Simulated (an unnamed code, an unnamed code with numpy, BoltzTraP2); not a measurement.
# Carriers in KCuBr2 (invented, alpha-NaFeO2 type), part 2 of 2

Wanted: the gap, valleys, effective masses and constant-relaxation-time transport of KCuBr2 (invented, alpha-NaFeO2 type).

unnamed code; DFT PBEsol, scalar-relativistic, plane waves, PAW.

So far, gap on the ground-state mesh (eV): step 2 (a first look on a coarse mesh) 1.08; step 3 (rough relaxation) 1.21; step 5 (tighter thresholds) 1.21; step 7 (curvature at the band edges) 1.21.

## 8. Transport from the interpolated bands

The bands are interpolated by star functions and summed on a fine mesh. With rigid bands and one relaxation time τ, the Seebeck coefficient is free of τ and the conductivities scale with it.

This step: DFT PBEsol, scalar-relativistic, plane waves, PAW (unnamed code with numpy post-processing).

Numbers from this step:

```
hole density-of-states mass at 300 K     : 5.62 m_e, all valleys
electron density-of-states mass at 300 K : 0.281 m_e, all valleys; rough where light
gap used                                 : 1.206 eV
```

Rigid bands, constant relaxation time; rows that the mesh does not resolve are left out; y agrees with x. Transport, by row, the first 40 of 47 rows:

| T (K) | doping (cm^-3, + holes) | mu - E_VBM (eV) | S x (uV/K) | S z (uV/K) | sigma/tau x (1/(Ω m s)) | sigma/tau z (1/(Ω m s)) | kappa_e/tau x (W/(m K s)) | kappa_e/tau z (W/(m K s)) | S² sigma/tau x (W/(m K² s)) | S² sigma/tau z (W/(m K² s)) | R_H, B along z (cm³/C) | Lorenz number (1e-8 V²/K²) | conductivity mass (m_e) | minority/majority carriers | mean S with tau ~ 1/DOS (uV/K) |
| --- | --- | --- | --- | --- | --- | --- | --- | --- | --- | --- | --- | --- | --- | --- | --- |
| 300 | -1.00e21 | 2.178 | -10.2 | -7.8 | 5.92e19 | 4.74e19 | 4.32e14 | 3.44e14 | 6.20e9 | 2.92e9 | -0.00624 | 2.43 | 0.51 | 8.60e-38 | 1.7 |
| 300 | -3.00e20 | 1.715 | -20.7 | -19.8 | 2.38e19 | 2.08e19 | 1.73e14 | 1.50e14 | 1.02e10 | 8.10e9 | -0.0208 | 2.42 | 0.371 | 1.80e-29 | -7.8 |
| 300 | -1.00e20 | 1.467 | -40.5 | -39.7 | 9.10e18 | 8.12e18 | 6.45e13 | 5.75e13 | 1.49e10 | 1.28e10 | -0.0625 | 2.36 | 0.321 | 7.60e-25 | -21.8 |
| 300 | -3.00e19 | 1.323 | -84.1 | -83.5 | 2.93e18 | 2.64e18 | 1.93e13 | 1.74e13 | 2.07e10 | 1.84e10 | -0.208 | 2.2 | 0.298 | 6.50e-22 | -55.3 |
| 300 | -1.00e19 | 1.254 | -149.3 | -148.7 | 1.00e18 | 9.10e17 | 6.07e12 | 5.49e12 | 2.23e10 | 2.01e10 | -0.624 | 2.02 | 0.29 | 2.90e-20 | -111.7 |
| 300 | -3.00e18 | 1.207 | -239.9 | -239.4 | 3.04e17 | 2.76e17 | 1.74e12 | 1.57e12 | 1.75e10 | 1.58e10 | -2.08 | 1.91 | 0.287 | 5.90e-19 | -196.4 |
| 300 | -1.00e18 | 1.174 | -330.4 | -330 | 1.02e17 | 9.24e16 | 5.70e11 | 5.15e11 | 1.11e10 | 1.01e10 | -6.24 | 1.87 | 0.286 | 6.40e-18 | -284.6 |
| 300 | -1.00e17 | 1.112 | -526.9 | -526.5 | 1.02e16 | 9.26e15 | 5.65e10 | 5.11e10 | 2.82e9 | 2.57e9 | -62.4 | 1.85 | 0.286 | 6.90e-16 | -479.9 |
| 300 | 1.00e17 | 0.2098 | 939.7 | 885.9 | 1.32e15 | 2.69e14 | 7.88e9 | 1.06e9 | 1.16e9 | 2.11e8 | 79.1 | 1.93 | 2.91 | 7.00e-16 | 832.3 |
| 300 | 1.00e18 | 0.1502 | 741.3 | 687.6 | 1.32e16 | 2.69e15 | 7.88e10 | 1.06e10 | 7.24e9 | 1.27e9 | 7.91 | 1.93 | 2.91 | 7.00e-18 | 633.9 |
| 300 | 3.00e18 | 0.1218 | 646.7 | 593 | 3.95e16 | 8.06e15 | 2.36e11 | 3.19e10 | 1.65e10 | 2.83e9 | 2.64 | 1.93 | 2.91 | 7.70e-19 | 539.3 |
| 300 | 1.00e19 | 0.0906 | 543.3 | 489.5 | 1.32e17 | 2.68e16 | 7.86e11 | 1.06e11 | 3.88e10 | 6.42e9 | 0.791 | 1.93 | 2.92 | 6.90e-20 | 435.9 |
| 300 | 3.00e19 | 0.0618 | 449.7 | 395.7 | 3.93e17 | 7.95e16 | 2.35e12 | 3.16e11 | 7.95e10 | 1.24e10 | 0.263 | 1.93 | 2.93 | 7.60e-21 | 342 |
| 300 | 1.00e20 | 0.0294 | 349.5 | 294.9 | 1.29e18 | 2.56e17 | 7.68e12 | 1.03e12 | 1.58e11 | 2.22e10 | 0.0785 | 1.92 | 2.97 | 6.50e-22 | 241.1 |
| 300 | 3.00e20 | -0.0021 | 263.7 | 207.9 | 3.75e18 | 6.99e17 | 2.19e13 | 2.89e12 | 2.61e11 | 3.02e10 | 0.0258 | 1.9 | 3.09 | 6.40e-23 | 154 |
| 300 | 1.00e21 | -0.0417 | 182.3 | 125 | 1.14e19 | 1.79e18 | 6.17e13 | 7.87e12 | 3.79e11 | 2.80e10 | 0.00729 | 1.78 | 3.44 | 4.20e-24 | 73.8 |
| 600 | -1.00e21 | 2.173 | -20.5 | -15.1 | 5.88e19 | 4.68e19 | 8.50e14 | 6.58e14 | 2.46e10 | 1.06e10 | -0.00626 | 2.39 | 0.514 | 9.10e-19 | 3.5 |
| 600 | -3.00e20 | 1.709 | -41.2 | -39.5 | 2.36e19 | 2.05e19 | 3.33e14 | 2.88e14 | 4.00e10 | 3.20e10 | -0.0209 | 2.35 | 0.374 | 2.40e-14 | -16.2 |
| 600 | -1.00e20 | 1.458 | -78.7 | -77.4 | 8.96e18 | 7.97e18 | 1.19e14 | 1.05e14 | 5.55e10 | 4.77e10 | -0.0626 | 2.21 | 0.327 | 9.20e-12 | -45.8 |
| 600 | -3.00e19 | 1.304 | -147.4 | -146.2 | 2.86e18 | 2.57e18 | 3.45e13 | 3.08e13 | 6.20e10 | 5.49e10 | -0.209 | 2.01 | 0.306 | 6.00e-10 | -105.9 |
| 600 | -1.00e19 | 1.217 | -228.8 | -227.7 | 9.71e17 | 8.78e17 | 1.11e13 | 9.94e12 | 5.08e10 | 4.55e10 | -0.625 | 1.9 | 0.3 | 9.70e-9 | -182.7 |
| 600 | -3.00e18 | 1.144 | -327.4 | -326.3 | 2.94e17 | 2.66e17 | 3.27e12 | 2.93e12 | 3.15e10 | 2.83e10 | -2.08 | 1.85 | 0.297 | 1.30e-7 | -279 |
| 600 | -1.00e18 | 1.084 | -420.5 | -419.5 | 9.81e16 | 8.88e16 | 1.09e12 | 9.72e11 | 1.73e10 | 1.56e10 | -6.25 | 1.84 | 0.297 | 1.30e-6 | -371.4 |
| 600 | -1.00e17 | 0.9634 | -618.2 | -617.2 | 9.82e15 | 8.89e15 | 1.09e11 | 9.70e10 | 3.75e9 | 3.39e9 | -62.5 | 1.84 | 0.296 | 1.30e-4 | -568.7 |
| 600 | 1.00e17 | 0.5013 | 1032 | 984.7 | 8.31e14 | 1.17e14 | 9.27e9 | 5.06e9 | 8.86e8 | 1.13e8 | 78.7 | 2.21 | 4.75 | 1.30e-4 | 445.1 |
| 600 | 1.00e18 | 0.3823 | 837.6 | 810.2 | 8.30e15 | 1.15e15 | 4.74e10 | 1.09e10 | 5.82e9 | 7.57e8 | 8.01 | 0.992 | 4.76 | 1.30e-6 | 750 |
| 600 | 3.00e18 | 0.3255 | 743 | 715.8 | 2.49e16 | 3.46e15 | 1.41e11 | 3.15e10 | 1.37e10 | 1.77e9 | 2.67 | 0.981 | 4.76 | 1.50e-7 | 660.5 |
| 600 | 1.00e19 | 0.2632 | 639.3 | 612.2 | 8.29e16 | 1.15e16 | 4.69e11 | 1.05e11 | 3.39e10 | 4.32e9 | 0.801 | 0.98 | 4.77 | 1.30e-8 | 557.4 |
| 600 | 3.00e19 | 0.2062 | 544.7 | 517.7 | 2.48e17 | 3.44e16 | 1.40e12 | 3.14e11 | 7.37e10 | 9.23e9 | 0.267 | 0.979 | 4.77 | 1.50e-9 | 463.1 |
| 600 | 1.00e20 | 0.1435 | 441.3 | 414.9 | 8.24e17 | 1.14e17 | 4.64e12 | 1.04e12 | 1.60e11 | 1.95e10 | 0.0798 | 0.977 | 4.8 | 1.30e-10 | 360.2 |
| 600 | 3.00e20 | 0.0855 | 347.6 | 322.6 | 2.44e18 | 3.30e17 | 1.36e13 | 3.09e12 | 2.94e11 | 3.43e10 | 0.0264 | 0.971 | 4.88 | 1.40e-11 | 267.9 |
| 600 | 1.00e21 | 0.0189 | 246.4 | 226.9 | 7.75e18 | 9.92e17 | 4.23e13 | 9.91e12 | 4.70e11 | 5.11e10 | 0.00773 | 0.956 | 5.13 | 1.20e-12 | 172.3 |
| 900 | -3.00e20 | 1.699 | -61.3 | -58.5 | 2.32e19 | 2.02e19 | 4.74e14 | 4.04e14 | 8.73e10 | 6.90e10 | -0.0209 | 2.25 | 0.381 | 3.70e-9 | -25.7 |
| 900 | -1.00e20 | 1.442 | -112.1 | -110.1 | 8.75e18 | 7.76e18 | 1.64e14 | 1.44e14 | 1.10e11 | 9.42e10 | -0.0628 | 2.08 | 0.335 | 3.10e-7 | -69.9 |
| 900 | -3.00e19 | 1.272 | -193 | -191.2 | 2.77e18 | 2.48e18 | 4.81e13 | 4.24e13 | 1.03e11 | 9.07e10 | -0.209 | 1.92 | 0.316 | 9.20e-6 | -144.9 |
| 900 | -1.00e19 | 1.162 | -279.8 | -278.1 | 9.39e17 | 8.44e17 | 1.58e13 | 1.39e13 | 7.35e10 | 6.53e10 | -0.627 | 1.86 | 0.311 | 1.10e-4 | -229.1 |
| 900 | -3.00e18 | 1.06 | -380.4 | -378.8 | 2.84e17 | 2.55e17 | 4.76e12 | 4.16e12 | 4.11e10 | 3.66e10 | -2.09 | 1.85 | 0.308 | 0.0014 | -328.7 |
| 900 | -1.00e18 | 0.9735 | -472 | -471.5 | 9.60e16 | 8.63e16 | 1.78e12 | 1.42e12 | 2.14e10 | 1.92e10 | -6.18 | 1.99 | 0.308 | 0.013 | -421.2 |
| 900 | -1.00e17 | 0.8365 | -580.1 | -615.7 | 1.71e16 | 1.50e16 | 1.40e12 | 3.98e11 | 5.74e9 | 5.69e9 | -33.8 | 7.24 | - | 0.43 | -571.6 |
| 900 | 1.00e17 | 0.771 | -483.4 | -659.4 | 8.18e15 | 6.58e15 | 2.48e12 | 4.61e11 | 1.91e9 | 2.86e9 | -62.8 | 26.3 | - | 0.43 | -643.2 |

Mean of the diagonal. Table of Seebeck coefficient by p-type doping:

| p-type doping (cm^-3) | 300 K (μV/K) | 600 K (μV/K) | 900 K (μV/K) |
| --- | --- | --- | --- |
| 1.0e17 | 922 | 1016 | -542 |
| 1.0e18 | 723 | 828 | 333 |
| 3.0e18 | 629 | 734 | 670 |
| 1.0e19 | 525 | 630 | 662 |
| 3.0e19 | 432 | 536 | 577 |
| 1.0e20 | 331 | 432 | 475 |
| 3.0e20 | 245 | 339 | 380 |
| 1.0e21 | 163 | 240 | 278 |

The density of states has structure finer than the step of the table below, so its rows give means over 0.1 eV, whole bins alone (the curve runs from -1.5 to 2.7 eV). Peaks (eV: height): -0.98: 29.8, -0.86: 49.4, -0.26: 31.6.

Table of density of states by energy, zero at the valence-band maximum; means over each step:

energy (eV), density of states (states/eV/cell) and a bar:
```
     -1.2        0.0 
     -1.1        0.1 
     -1.0       17.3 ########################
     -0.9       20.9 #############################
     -0.8       21.6 ##############################
     -0.7        0.2 
     -0.6        0.0 
     -0.5        0.1 
     -0.4        3.6 #####
     -0.3       16.6 #######################
     -0.2       11.0 ###############
     -0.1        8.2 ###########
      0.0        0.5 #
      0.1        0.0 
      0.2        0.0 
      0.3        0.0 
      0.4        0.0 
      0.5        0.0 
      0.6        0.0 
      0.7        0.0 
      0.8        0.0 
      0.9        0.0 
      1.0        0.0 
      1.1        0.0 
      1.2        0.0 
      1.3        0.0 
      1.4        0.0 
      1.5        0.1 
      1.6        0.1 
      1.7        0.1 
      1.8        0.1 
      1.9        0.1 
      2.0        0.2 
      2.1        0.2 
      2.2        0.2 
      2.3        0.3 
      2.4        0.3 
      2.5        0.4 #
      2.6        0.5 #
```

The hot, lightly doped rows show conduction by both carriers. Its onset is set by the gap, which a semilocal level does not get right.

Settings: bands on 18×18×18 points, 3247 star functions (5 a point), sums on 120×120×120; no shift of the gap.

The thermal density-of-states mass of electrons, 0.28 mₑ, agrees with 0.28 mₑ from the curvature and the valley count.

## 9. The same bands in BoltzTraP2

BoltzTraP2 reads the same dense bands, as an independent check.

This step: DFT PBEsol, scalar-relativistic, plane waves, PAW; rigid bands, constant relaxation time (BoltzTraP2 26.3.1).

On the command line:

```console
> btp2 -vv -n 2 interpolate -m 3 -e -0.1 -E 0.1 boltztrap.boltztrap
> btp2 -vv -n 2 integrate interpolation.bt2 200:900:200
```

It took 4.3 s on 2 threads of Intel Xeon 6975P-C (Granite Rapids), shared host; peak memory 1 GiB; 5 s of CPU time.

Resolved: 1.6 or more steps of the interpolation mesh to the thermal or Fermi wavevector, and some 400 points in the thermal shell; interpolated between the rows of .condtens and .halltens to the stated doping; y agrees with x. Transport, by row, the first 40 of 48 rows:

```
T (K)  doping (cm^-3, + holes)  mu - E_VBM (eV)  S x (uV/K)  S z (uV/K)  sigma/tau x (1/(Ω m s))  sigma/tau z (1/(Ω m s))  kappa_e/tau x (W/(m K s))  kappa_e/tau z (W/(m K s))  R_H xyz, B along z (cm³/C)  resolved by the mesh
  200                 -1.00e21            2.178        -2.2        -9.3                  5.53e19                  4.84e19                    2.83e14                    2.21e14                    -0.00675                   yes
  200                 -3.00e20            1.718       -33.7       -11.4                  2.30e19                  2.14e19                    1.17e14                    9.86e13                     -0.0215                    no
  200                 -1.00e20             1.47       -38.4       -30.6                  1.01e19                  7.87e18                    3.80e13                    4.13e13                     -0.0564                    no
  200                 -3.00e19            1.327       -69.3       -57.4                  2.76e18                  2.73e18                    1.47e13                    1.23e13                      -0.221                    no
  200                 -1.00e19            1.261      -119.6        -110                  1.02e18                  9.16e17                    3.91e12                    4.08e12                      -0.616                    no
  200                 -1.00e18            1.196      -272.8      -283.2                  1.02e17                  9.08e16                    3.99e11                    3.36e11                       -6.27                    no
  200                  1.00e18           0.0851       658.4       620.8                  1.55e16                  3.96e15                    7.02e10                    1.22e10                        8.04                   yes
  200                  1.00e19           0.0451         461       423.2                  1.55e17                  3.93e16                    7.03e11                    1.22e11                       0.804                   yes
  200                  3.00e19           0.0255       368.4       330.3                  4.62e17                  1.16e17                    2.11e12                    3.62e11                       0.268                   yes
  200                  1.00e20           0.0023       271.7       232.4                  1.52e18                  3.67e17                    7.05e12                    1.18e12                      0.0801                   yes
  200                  3.00e20          -0.0224       195.4       152.7                  4.34e18                  9.64e17                    2.08e13                    3.28e12                      0.0264                   yes
  200                  1.00e21          -0.0563       137.7        87.7                  1.28e19                  2.26e18                    5.91e13                    8.11e12                     0.00751                   yes
  400                 -1.00e21            2.176       -11.4       -10.3                  5.75e19                  4.72e19                    5.97e14                    4.54e14                    -0.00642                   yes
  400                 -3.00e20            1.714       -33.5       -26.9                  2.36e19                  2.08e19                    2.30e14                    1.98e14                      -0.021                   yes
  400                 -1.00e20            1.465       -55.2       -53.1                  9.13e18                  8.04e18                    8.15e13                    7.46e13                      -0.062                    no
  400                 -3.00e19            1.319      -108.5      -106.2                  2.91e18                  2.65e18                    2.44e13                    2.20e13                      -0.208                    no
  400                 -1.00e19            1.244      -181.6      -180.7                  9.92e17                  9.05e17                    7.72e12                    7.02e12                      -0.625                    no
  400                 -1.00e18            1.147      -367.9      -368.1                  9.96e16                  9.09e16                    7.50e11                    6.69e11                       -6.29                    no
  400                  1.00e18           0.2235       789.6       735.7                  1.11e16                  1.90e15                    6.84e10                     9.96e9                        7.82                   yes
  400                  1.00e19           0.1441       591.4       537.5                  1.11e17                  1.89e16                    6.82e11                    9.96e10                       0.781                   yes
  400                  3.00e19            0.106       497.2       443.4                  3.33e17                  5.63e16                    2.04e12                    2.97e11                        0.26                   yes
  400                  1.00e20           0.0637       395.1       341.4                  1.10e18                  1.83e17                    6.68e12                    9.78e11                      0.0776                   yes
  400                  3.00e20           0.0238       304.6       251.4                  3.22e18                  5.15e17                    1.92e13                    2.83e12                      0.0255                   yes
  400                  1.00e21           -0.024       211.7       161.2                  1.00e19                  1.42e18                    5.61e13                    8.50e12                      0.0073                   yes
  600                 -1.00e21            2.173       -19.8       -14.9                  5.85e19                  4.68e19                    8.61e14                    6.58e14                    -0.00629                   yes
  600                 -3.00e20            1.709       -42.4         -40                  2.36e19                  2.06e19                    3.33e14                    2.87e14                     -0.0209                   yes
  600                 -1.00e20            1.458         -79       -77.2                  8.95e18                  7.94e18                    1.18e14                    1.05e14                     -0.0626                   yes
  600                 -3.00e19            1.304      -147.1      -145.4                  2.86e18                  2.58e18                    3.44e13                    3.07e13                      -0.209                    no
  600                 -1.00e19            1.217        -229      -227.5                  9.71e17                  8.82e17                    1.10e13                    9.89e12                      -0.626                   yes
  600                 -1.00e18            1.084      -420.8      -419.7                  9.78e16                  8.90e16                    1.08e12                    9.65e11                       -6.27                   yes
  600                  1.00e18           0.3823       837.6       810.1                  8.29e15                  1.15e15                    4.73e10                    1.07e10                        8.01                   yes
  600                  1.00e19           0.2632       639.2         612                  8.29e16                  1.15e16                    4.70e11                    1.05e11                       0.801                   yes
  600                  3.00e19           0.2063       544.7       517.6                  2.48e17                  3.45e16                    1.41e12                    3.15e11                       0.267                   yes
  600                  1.00e20           0.1436       441.3       414.7                  8.23e17                  1.14e17                    4.65e12                    1.04e12                      0.0798                   yes
  600                  3.00e20           0.0855       347.6       322.5                  2.44e18                  3.30e17                    1.36e13                    3.09e12                      0.0264                   yes
  600                  1.00e21           0.0189       246.5       226.9                  7.74e18                  9.93e17                    4.24e13                    9.93e12                     0.00772                   yes
  800                 -1.00e21            2.167       -27.2       -19.1                  5.84e19                  4.62e19                    1.12e15                    8.36e14                    -0.00628                   yes
  800                 -3.00e20            1.703       -54.9       -52.7                  2.34e19                  2.03e19                    4.29e14                    3.67e14                     -0.0209                   yes
  800                 -1.00e20            1.448      -101.7       -99.6                  8.81e18                  7.82e18                    1.50e14                    1.32e14                     -0.0628                   yes
  800                 -3.00e19            1.284        -179      -176.9                  2.80e18                  2.52e18                    4.37e13                    3.87e13                      -0.209                    no
```

Where its mesh resolves the carriers it lies within 1 µV/K of the own sums, in the mean over directions.

## 10. What came out

| Quantity | Value |
| --- | --- |
| gap | 1.206 eV, indirect |
| valence-band maximum | T |
| conduction-band minimum | Γ |
| electron masses (mₑ) | 0.27, 0.27, 0.296 |
| hole masses along [100], from the top branch down (mₑ) | 2.57, 0.602 |
| hole masses along [001], from the top branch down (mₑ) | 4.39, 4.39 |
| Seebeck coefficient at 300 K, n-type 1e19 cm⁻³ (x, y, z) | -149, -149, -149 µV/K |
| Seebeck coefficient at 300 K, p-type 1e19 cm⁻³ (x, y, z) | 543, 543, 490 µV/K |

**Reading.** KCuBr2 (invented, alpha-NaFeO2 type) has an indirect gap of 1.21 eV at this level, from T to Γ, with conductivity masses of 0.28 mₑ (from the curvature) for electrons and 2.9 mₑ (thermal average) for holes. The conduction valley is nearly isotropic. The valence top is 2-fold degenerate, so holes have several branches whose masses depend on direction. At 1e20 cm⁻³ and 300 K the power factor over τ is larger for holes, by a factor of 7.9; equal relaxation times are assumed, which favours heavy bands. At low doping and high temperature, carriers excited across this gap cut the Seebeck coefficient and raise the Lorenz number. BoltzTraP2 and the finer own interpolation differ by 0 µV/K in the median over 11 shared points, 1 at most. Between 1e17 and 1e18 cm⁻³ the Seebeck coefficient of holes falls by 198 µV/K, the (k/e) ln 10 = 198 µV/K a decade of a non-degenerate gas. Semilocal functionals usually give gaps that are too small, and light masses that are too light along with them. Spin–orbit coupling is left out, which can shift and split bands of the heavier elements. The structure was built on a prototype and is not known to exist; its stability against other structures was not tested. An elastic constant combination is negative: this structure is mechanically unstable.

[Launcher and loader lines and one remark on files are left out of these logs.]

[Logs are printed without paths, hosts, clocks, repeated set-up lines and the standing remarks that a program may print on its own settings, such as how far it seeks lower states.]

[Hosts, paths, dates, database ids (printed as entryN), source tags and the programs' standing remarks are cut or masked in the printed files.]
